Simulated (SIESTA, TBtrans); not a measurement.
# 9 atomic layers of CdS(001), S-terminated, between Ag(100) leads (relaxed at zero bias, lead layers held): electron transport

Which level of theory is enough for the transmission of 9 atomic layers of CdS(001), S-terminated, between Ag(100) leads (relaxed at zero bias, lead layers held)? The current runs along the third cell vector; the first and last atoms are layers of the leads.

Main program and level: SIESTA 5.4.2 and TBtrans 5.4.2; PBE, numerical atomic orbitals (DZP), PseudoDojo norm-conserving files converted to PSML; other levels are named step by step, in the first sound run; inputs show where later runs differ.

This is a report of a sequence of runs, with most program output left out.

### Step 1. The structure

The cell holds 35 atoms: 26 Ag, 5 S and 4 Cd. Its edges and angles: a = 4.150 Å, b = 4.150 Å, c = 39.974 Å, α = 90.0°, β = 90.0°, γ = 90.0°. Regions: left electrode layer, 8 atoms (8 Ag); scattering region, 19 atoms (10 Ag, 5 S and 4 Cd); right electrode layer, 8 atoms (8 Ag). The structure's axis is c.

### Step 2. Relaxation with the leads held

The cell was put together by a script, and a conductance hangs on how the channel binds, so the channel relaxes first, in a cell of fixed length. The input lists the atoms that are held; the electrode layers are among them, since they must match the electrode run.

Contents of RELAX.fdf:

```
SystemLabel RELAX
NumberOfAtoms 35
NumberOfSpecies 3
%block ChemicalSpeciesLabel
  1 47 Ag
  2 16 S
  3 48 Cd
%endblock ChemicalSpeciesLabel
LatticeConstant 1.0 Ang
%block LatticeVectors
  4.150000 0.000000 0.000000
  0.000000 4.150000 0.000000
  0.000000 0.000000 39.974272
%endblock LatticeVectors
AtomicCoordinatesFormat Ang
%block AtomicCoordinatesAndAtomicSpecies
  0.000000 0.000000 1.037500 1
  2.075000 2.075000 1.037500 1
  2.075000 0.000000 3.112500 1
  0.000000 2.075000 3.112500 1
  0.000000 0.000000 5.187500 1
  2.075000 2.075000 5.187500 1
  2.075000 0.000000 7.262500 1
  0.000000 2.075000 7.262500 1
  0.000000 0.000000 9.337500 1
  2.075000 2.075000 9.337500 1
  2.075000 0.000000 11.412500 1
  0.000000 2.075000 11.412500 1
  0.000000 0.000000 12.945724 2
  2.075000 0.000000 14.446702 3
  2.075000 2.075000 15.947680 2
  0.000000 2.075000 17.448658 3
  0.000000 0.000000 18.949636 2
  2.075000 0.000000 20.450614 3
  2.075000 2.075000 21.951592 2
  0.000000 2.075000 23.452570 3
  0.000000 0.000000 24.953548 2
  2.075000 0.000000 26.486772 1
  0.000000 2.075000 26.486772 1
  0.000000 0.000000 28.561772 1
  2.075000 2.075000 28.561772 1
  2.075000 0.000000 30.636772 1
  0.000000 2.075000 30.636772 1
  0.000000 0.000000 32.711772 1
  2.075000 2.075000 32.711772 1
  2.075000 0.000000 34.786772 1
  0.000000 2.075000 34.786772 1
  0.000000 0.000000 36.861772 1
  2.075000 2.075000 36.861772 1
  2.075000 0.000000 38.936772 1
  0.000000 2.075000 38.936772 1
%endblock AtomicCoordinatesAndAtomicSpecies
XC.Functional GGA
XC.Authors PBE
PAO.BasisSize DZP
PAO.EnergyShift 0.01 Ry
PAO.SplitNorm 0.15
Mesh.Cutoff 200 Ry
ElectronicTemperature 1200 K
Spin non-polarized
MaxSCFIterations 100
SCF.MustConverge false
SCF.DM.Tolerance 0.001
SCF.H.Tolerance 0.01 eV
SCF.Mixer.Method Pulay
SCF.Mixer.Weight 0.1
SCF.Mixer.History 8
WriteMullikenPop 1
%block kgrid.MonkhorstPack
  3 0 0 0.0
  0 3 0 0.0
  0 0 1 0.0
%endblock kgrid.MonkhorstPack
MD.TypeOfRun Broyden
MD.Steps 14
MD.MaxForceTol 0.1 eV/Ang
MD.MaxDispl 0.15 Ang
Geometry.Must.Converge false
WriteForces true
WriteMDXmol true
%block Geometry.Constraints
  atom [1 -- 8]
  atom [28 -- 35]
%endblock Geometry.Constraints
```

The run is started by

```console
> OMP_NUM_THREADS=1 mpirun -n 4 siesta RELAX.fdf > relax.out
```

Run time: 3.8 min. Hardware: 4 MPI ranks of Arm Neoverse V2, shared host; peak memory 1 GiB.

Relaxation path:

```tsv
step	energy less that of the first step (eV)
1	0.0000
2	-0.0636
3	-0.2228
4	-0.2406
5	-0.2777
6	-0.2808
```

The atoms that moved most (Å):

```tsv
atom	dx	dy	dz	length
Ag23	0.000	0.000	0.151	0.151
Ag11	0.000	0.000	-0.150	0.150
Cd20	0.000	0.000	-0.122	0.122
Cd14	0.000	0.000	0.120	0.120
S13	0.000	0.000	0.119	0.119
S21	0.000	0.000	-0.118	0.118
S19	0.000	0.000	-0.071	0.071
S15	0.000	0.000	0.071	0.071
```

The relaxed structure:

```xyz
35
Lattice="4.1500 0.0000 0.0000 0.0000 4.1500 0.0000 0.0000 0.0000 39.9743" Properties=species:S:1:pos:R:3 pbc="T T T"
Ag    0.0000    0.0000    1.0375
Ag    2.0750    2.0750    1.0375
Ag    2.0750    0.0000    3.1125
Ag    0.0000    2.0750    3.1125
Ag    0.0000    0.0000    5.1875
Ag    2.0750    2.0750    5.1875
Ag    2.0750    0.0000    7.2625
Ag    0.0000    2.0750    7.2625
Ag    0.0000    0.0000    9.2816
Ag    2.0750    2.0750    9.2932
Ag    2.0750    0.0000   11.2623
Ag    0.0000    2.0750   11.4634
S     0.0000    0.0000   13.0644
Cd    2.0750    0.0000   14.5670
S     2.0750    2.0750   16.0184
Cd    0.0000    2.0750   17.4834
S     0.0000    0.0000   18.9494
Cd    2.0750    0.0000   20.4145
S     2.0750    2.0750   21.8806
Cd    0.0000    2.0750   23.3303
S     0.0000    0.0000   24.8356
Ag    2.0750    0.0000   26.4344
Ag    0.0000    2.0750   26.6376
Ag    0.0000    0.0000   28.6280
Ag    2.0750    2.0750   28.6109
Ag    2.0750    0.0000   30.6613
Ag    0.0000    2.0750   30.6594
Ag    0.0000    0.0000   32.7118
Ag    2.0750    2.0750   32.7118
Ag    2.0750    0.0000   34.7868
Ag    0.0000    2.0750   34.7868
Ag    0.0000    0.0000   36.8618
Ag    2.0750    2.0750   36.8618
Ag    2.0750    0.0000   38.9368
Ag    0.0000    2.0750   38.9368
```

This step gave:

- free energy: -130226.6469 eV
- Fermi energy: -2.400 eV
- orbitals: 635
- largest force component on a free atom: 0.06037 eV/Å
- geometry steps: 7

The path lists 6 of the run's 7 geometries; the energy of the last one is missing from the table. From the first geometry to the last the energy changes by -0.296 eV.

### Step 3. One principal layer of the lead

This step: PBE, numerical atomic orbitals (DZP), PseudoDojo norm-conserving files converted to PSML; periodic bulk run (SIESTA 5.4.2).

System of this step: principal layer of the lead. The cell holds 8 atoms: 8 Ag. Its edges and angles: a = 4.150 Å, b = 4.150 Å, c = 8.300 Å, α = 90.0°, β = 90.0°, γ = 90.0°. The structure's axis is c.

First the electrode alone: a periodic run of one principal layer, saved for the self-energies. Its Fermi level is the reference for all that follows.

Contents of ELEC.fdf:

```
SystemLabel ELEC
NumberOfAtoms 8
NumberOfSpecies 3
%block ChemicalSpeciesLabel
  1 47 Ag
  2 16 S
  3 48 Cd
%endblock ChemicalSpeciesLabel
LatticeConstant 1.0 Ang
%block LatticeVectors
  4.150000 0.000000 0.000000
  0.000000 4.150000 0.000000
  0.000000 0.000000 8.300000
%endblock LatticeVectors
AtomicCoordinatesFormat Ang
%block AtomicCoordinatesAndAtomicSpecies
  0.000000 0.000000 1.037500 1
  2.075000 2.075000 1.037500 1
  2.075000 0.000000 3.112500 1
  0.000000 2.075000 3.112500 1
  0.000000 0.000000 5.187500 1
  2.075000 2.075000 5.187500 1
  2.075000 0.000000 7.262500 1
  0.000000 2.075000 7.262500 1
%endblock AtomicCoordinatesAndAtomicSpecies
XC.Functional GGA
XC.Authors PBE
PAO.BasisSize DZP
PAO.EnergyShift 0.01 Ry
PAO.SplitNorm 0.15
Mesh.Cutoff 300 Ry
ElectronicTemperature 300 K
Spin non-polarized
MaxSCFIterations 200
SCF.MustConverge true
SCF.DM.Tolerance 0.0001
SCF.H.Tolerance 0.001 eV
SCF.Mixer.Method Pulay
SCF.Mixer.Weight 0.05
SCF.Mixer.History 10
WriteMullikenPop 1
%block kgrid.MonkhorstPack
  6 0 0 0.0
  0 6 0 0.0
  0 0 12 0.0
%endblock kgrid.MonkhorstPack
Diag.ParallelOverK true
TS.HS.Save true
TS.DE.Save true
```

The run is started by

```console
> OMP_NUM_THREADS=1 mpirun -n 4 siesta ELEC.fdf > periodic.lead.out
```

It took 22 s on 4 MPI ranks; peak memory 0.83 GiB.

Numbers from this step:

```
free energy                                    : -33737.1020 eV
Fermi energy                                   : -2.106 eV
orbitals                                       : 152
largest coupling past the next principal layer : 0 eV
```

SIESTA lists orbital radii in bohr. The longest on the lead's atoms, 6.90 bohr, is 3.65 Å, so two such orbitals overlap up to 7.30 Å; the nearest atoms of layers two apart are 10.58 Å apart. The projectors of the pseudopotentials let the Hamiltonian reach a little farther than the overlap.

The open system couples each principal layer to its neighbours alone. The stored Hamiltonian has no element past the next layer.

### Step 4. Self-consistent junction, 0 V, case PBE, DZP, periodic

This step: PBE, numerical atomic orbitals (DZP), PseudoDojo norm-conserving files converted to PSML; periodic run of the junction (SIESTA 5.4.2).

System of this step: 9 atomic layers of CdS(001), S-terminated, between Ag(100) leads as built, then relaxed. The cell holds 35 atoms: 26 Ag, 5 S and 4 Cd. Its edges and angles: a = 4.150 Å, b = 4.150 Å, c = 39.974 Å, α = 90.0°, β = 90.0°, γ = 90.0°. Regions: left electrode layer, 8 atoms (8 Ag); scattering region, 19 atoms (10 Ag, 5 S and 4 Cd); right electrode layer, 8 atoms (8 Ag). The structure's axis is c.

The junction runs as a periodic cell, and its Hamiltonian is saved for the transmission.

Contents of DEV.fdf:

```
SystemLabel DEV
NumberOfAtoms 35
NumberOfSpecies 3
%block ChemicalSpeciesLabel
  1 47 Ag
  2 16 S
  3 48 Cd
%endblock ChemicalSpeciesLabel
LatticeConstant 1.0 Ang
%block LatticeVectors
  4.150000 0.000000 0.000000
  0.000000 4.150000 0.000000
  0.000000 0.000000 39.974272
%endblock LatticeVectors
AtomicCoordinatesFormat Ang
%block AtomicCoordinatesAndAtomicSpecies
  0.000000 0.000000 1.037500 1
  2.075000 2.075000 1.037500 1
  2.075000 0.000000 3.112500 1
  0.000000 2.075000 3.112500 1
  0.000000 0.000000 5.187500 1
  2.075000 2.075000 5.187500 1
  2.075000 0.000000 7.262500 1
  0.000000 2.075000 7.262500 1
  -0.000000 -0.000000 9.281590 1
  2.075000 2.075000 9.293218 1
  2.075000 0.000000 11.262325 1
  -0.000000 2.075000 11.463409 1
  -0.000000 -0.000000 13.064378 2
  2.075000 -0.000000 14.566973 3
  2.075000 2.075000 16.018409 2
  0.000000 2.075000 17.483380 3
  0.000000 0.000000 18.949408 2
  2.075000 0.000000 20.414520 3
  2.075000 2.075000 21.880567 2
  0.000000 2.075000 23.330271 3
  0.000000 -0.000000 24.835552 2
  2.075000 0.000000 26.434378 1
  -0.000000 2.075000 26.637580 1
  -0.000000 0.000000 28.628012 1
  2.075000 2.075000 28.610908 1
  2.075000 -0.000000 30.661334 1
  -0.000000 2.075000 30.659411 1
  0.000000 0.000000 32.711772 1
  2.075000 2.075000 32.711772 1
  2.075000 0.000000 34.786772 1
  0.000000 2.075000 34.786772 1
  0.000000 0.000000 36.861772 1
  2.075000 2.075000 36.861772 1
  2.075000 0.000000 38.936772 1
  0.000000 2.075000 38.936772 1
%endblock AtomicCoordinatesAndAtomicSpecies
XC.Functional GGA
XC.Authors PBE
PAO.BasisSize DZP
PAO.EnergyShift 0.01 Ry
PAO.SplitNorm 0.15
Mesh.Cutoff 300 Ry
ElectronicTemperature 300 K
Spin non-polarized
MaxSCFIterations 200
SCF.MustConverge true
SCF.DM.Tolerance 0.0001
SCF.H.Tolerance 0.001 eV
SCF.Mixer.Method Pulay
SCF.Mixer.Weight 0.05
SCF.Mixer.History 10
WriteMullikenPop 1
%block kgrid.MonkhorstPack
  6 0 0 0.0
  0 6 0 0.0
  0 0 2 0.0
%endblock kgrid.MonkhorstPack
%block TS.Elecs
  Left
  Right
%endblock TS.Elecs
%block TS.Elec.Left
  HS ELEC.TSHS
  DM-init bulk
  chemical-potential Left
  semi-inf-direction -A3
  electrode-position 1
  bulk true
  Eta 0.0001 eV
  Out-of-core true
  tbt.Out-of-core false
%endblock TS.Elec.Left
%block TS.Elec.Right
  HS ELEC.TSHS
  DM-init bulk
  chemical-potential Right
  semi-inf-direction +A3
  electrode-position end -1
  bulk true
  Eta 0.0001 eV
  Out-of-core true
  tbt.Out-of-core false
%endblock TS.Elec.Right
%block TS.ChemPots
  Left
  Right
%endblock TS.ChemPots
%block TS.ChemPot.Left
  mu V/2
  contour.eq
    begin
      C-Left
      T-Left
    end
%endblock TS.ChemPot.Left
%block TS.Contour.C-Left
  part circle
  from -130.0 eV + V/2 to -10 kT + V/2
  points 40
  method g-legendre
%endblock TS.Contour.C-Left
%block TS.Contour.T-Left
  part tail
  from prev to inf
  points 10
  method g-fermi
%endblock TS.Contour.T-Left
%block TS.ChemPot.Right
  mu -V/2
  contour.eq
    begin
      C-Right
      T-Right
    end
%endblock TS.ChemPot.Right
%block TS.Contour.C-Right
  part circle
  from -130.0 eV - V/2 to -10 kT - V/2
  points 40
  method g-legendre
%endblock TS.Contour.C-Right
%block TS.Contour.T-Right
  part tail
  from prev to inf
  points 10
  method g-fermi
%endblock TS.Contour.T-Right
TS.Elecs.Neglect.Principal true
TS.Contours.Eq.Pole 2.5 eV
%block TS.Contours.nEq
  neq
%endblock TS.Contours.nEq
%block TS.Contour.nEq.neq
  part line
  from -|V|/2 - 5 kT to |V|/2 + 5 kT
  delta 0.02 eV
  method mid-rule
%endblock TS.Contour.nEq.neq
Diag.ParallelOverK true
SaveElectrostaticPotential true
DM.UseSaveDM true
SolutionMethod diagon
TS.HS.Save true
```

The run is started by

```console
> OMP_NUM_THREADS=1 mpirun -n 4 siesta DEV.fdf > periodic.scf0.out
```

Elapsed: 5.1 min, on 4 MPI ranks; peak memory 1.4 GiB.

Numbers from this step:

```
free energy  : -130228.0808 eV
Fermi energy : -2.433 eV
orbitals     : 635
lead step    : -0.02200 eV
```

This run is periodic; the leads' self-energies come in only at the next step. Counted from each run's Fermi level, the end layer's on-site energies lie 0.022 eV from those of the bulk electrode, a small step on average.

### Step 5. T(E) at 0 V, case PBE, DZP, periodic

This step: PBE, numerical atomic orbitals (DZP), PseudoDojo norm-conserving files converted to PSML; Hamiltonian of the periodic cell between leads' self-energies (TBtrans 5.4.2).

T(E) comes from the Green function of the saved Hamiltonian with both leads attached, energy by energy.

Contents of TBT.fdf:

```
TS.Voltage 0 eV
TBT.HS DEV.TSHS
%block TBT.k
  12 0 0 0.0
  0 12 0 0.0
  0 0 1 0.0
%endblock TBT.k
%block TBT.Contour.line
  from -1.02 eV to 1.02 eV
  delta 0.04 eV
  method mid-rule
%endblock TBT.Contour.line
TBT.T.Bulk true
TBT.DOS.Gf true
TBT.T.Eig 0
TBT.Elecs.Eta 0.0001 eV
%include DEV.fdf
```

The run is started by

```console
> OMP_NUM_THREADS=1 mpirun -n 4 tbtrans TBT.fdf > periodic.tbt0.out
```

It took 5.5 min on 4 MPI ranks; peak memory 0.23 GiB.

Numbers from this step:

* transmission at the Fermi level: 0.003017
* open channels of the lead: 1.840
* conductance: 0.003040 G₀
* conductance per area: 1.37e12 S/m²
* thermopower: -10.03 μV/K

One spin. The transmission by energy, zero at the Fermi level:

```tsv
energy (eV)	transmission
-1.000	0.00660
-0.920	0.00550
-0.800	0.00382
-0.720	0.00331
-0.600	0.00282
-0.520	0.00262
-0.440	0.00250
-0.320	0.00244
-0.240	0.00247
-0.160	0.00257
-0.040	0.00287
0.000	0.00302
0.040	0.00319
0.160	0.00397
0.240	0.00483
0.320	0.00604
0.440	0.00898
0.520	0.0121
0.600	0.0166
0.720	0.0269
0.800	0.0365
0.920	0.0517
1.000	0.0615
```

At the mean Fermi level; k in fractions of b1, b2. Transmission by k, the first 40 of 74 rows:

```tsv
k1	k2	weight	t
-0.4167	0	0.01389	0.002788
-0.3333	0	0.01389	0.002948
-0.25	0	0.01389	0.002161
-0.1667	0	0.01389	3.39e-5
-0.08333	0	0.01389	0.04074
0	0	0.006944	0.1718
0.5	0	0.006944	0.002552
-0.4167	0.08333	0.01389	0.001051
-0.3333	0.08333	0.01389	0.001123
-0.25	0.08333	0.01389	9.08e-4
-0.1667	0.08333	0.01389	6.13e-5
-0.08333	0.08333	0.01389	0.007749
0	0.08333	0.01389	0.04081
0.08333	0.08333	0.01389	0.007749
0.1667	0.08333	0.01389	6.13e-5
0.25	0.08333	0.01389	9.08e-4
0.3333	0.08333	0.01389	0.001123
0.4167	0.08333	0.01389	0.001051
0.5	0.08333	0.01389	0.001012
-0.4167	0.1667	0.01389	3.49e-5
-0.3333	0.1667	0.01389	5.26e-5
-0.25	0.1667	0.01389	6.22e-5
-0.1667	0.1667	0.01389	9.48e-5
-0.08333	0.1667	0.01389	6.12e-5
0	0.1667	0.01389	3.53e-5
0.08333	0.1667	0.01389	6.12e-5
0.1667	0.1667	0.01389	9.48e-5
0.25	0.1667	0.01389	6.22e-5
0.3333	0.1667	0.01389	5.26e-5
0.4167	0.1667	0.01389	3.49e-5
0.5	0.1667	0.01389	3.44e-5
-0.4167	0.25	0.01389	1.09e-5
-0.3333	0.25	0.01389	1.14e-5
-0.25	0.25	0.01389	1.04e-5
-0.1667	0.25	0.01389	6.34e-5
-0.08333	0.25	0.01389	8.95e-4
0	0.25	0.01389	0.002143
0.08333	0.25	0.01389	8.95e-4
0.1667	0.25	0.01389	6.34e-5
0.25	0.25	0.01389	1.04e-5
```

Mulliken DOS an atom, one spin over height of the atomic layer and energy from the Fermi level.

Ten even steps from '_' (0.004 states/eV) to '@' (0.310 states/eV), each cell a mean:
```
----....__________....------
----....__________....------
----....__________....------
==--....__________....----==
==--....____________..--====
----..______________..----==
==--..______________..------
==--..______________..--==++
----..______________..::--==
----::______________::::----
==--::______________::--==--
==--::______________::--====
==--::______________::--====
==--::______________::::==--
==--::______________::--====
==--::______________::--====
==::::______________::::====
--::::______________::::----
--::::______________--::----
--::--______________--::----
--==%%______________@@==----
--==@@__..______..__@@==----
```
Columns: height of the atomic layer (Å) from 9.29 to 30.7 (not evenly spaced); rows upwards: energy from the Fermi level (eV) from -1 to 1.

One spin. Open channels of the lead against energy, zero at the Fermi level:

```tsv
energy (eV)	open channels of the lead
-1.000	1.53
-0.920	1.56
-0.800	1.67
-0.720	1.67
-0.600	1.67
-0.520	1.70
-0.440	1.76
-0.320	1.81
-0.240	1.78
-0.160	1.84
-0.040	1.84
0.000	1.84
0.040	1.84
0.160	1.78
0.240	1.87
0.320	1.92
0.440	1.87
0.520	1.92
0.600	1.92
0.720	1.92
0.800	1.98
0.920	1.92
1.000	1.92
```

One spin; device region. Density of states, device against energy, zero at the Fermi level; read off at these points:

energy (eV), density of states, device (states/eV) and a bar from the least value:
```
   -1.000       1.75 #########
   -0.960       2.00 ##############
   -0.920       2.84 ##############################
   -0.880       1.48 ####
   -0.840       1.37 ##
   -0.800       1.38 ##
   -0.720       1.31 
   -0.680       1.30 
   -0.640       1.28 
   -0.560       1.40 ##
   -0.520       1.37 ##
   -0.440       1.54 #####
   -0.400       1.50 ####
   -0.360       1.48 ####
   -0.280       1.38 ##
   -0.240       1.36 ##
   -0.200       1.40 ##
   -0.120       1.41 ###
   -0.080       1.41 ##
   -0.040       1.40 ##
    0.000       1.39 ##
    0.040       1.38 ##
    0.080       1.36 #
    0.120       1.29 
    0.200       1.31 
    0.240       1.35 #
    0.280       1.51 ####
    0.320       1.54 #####
    0.360       1.51 ####
    0.400       1.41 ##
    0.440       1.31 #
    0.520       1.43 ###
    0.560       1.44 ###
    0.640       1.45 ###
    0.680       1.44 ###
    0.720       1.44 ###
    0.800       1.45 ###
    0.840       1.45 ###
    0.880       1.43 ###
    0.960       1.48 ####
    1.000       1.50 ####
```

The conductance is 0.00304 G0. The thermopower is negative, since T(E) rises through the Fermi level. By hand: With G0 = 2e²/h = 77.48 µS, G = 0.00304 × 77.48 µS = 0.236 µS, a resistance of 4.25 MΩ a cell. Mott's formula S = −(π²k²T/3e) d ln T/dE has the factor 7.33 µV/K × eV at 300 K; T(−0.05 eV) = 0.002839 and T(+0.05 eV) = 0.003247 give a slope of 1.34 per eV and S ≈ -9.84 µV/K, against -10.0 from the full integral. Per area that is a resistance of 0.731 Ω µm². The largest transmission lies at normal incidence, 0.17.

(Part 1 of 2 ends here.)

[Logs are printed without paths, hosts, clocks, repeated set-up lines and the standing remarks that a program may print on its own settings, such as how far it seeks lower states.]

[Hosts, paths, dates, database ids (printed as entryN), source tags and the programs' standing remarks are cut or masked in the printed files.]
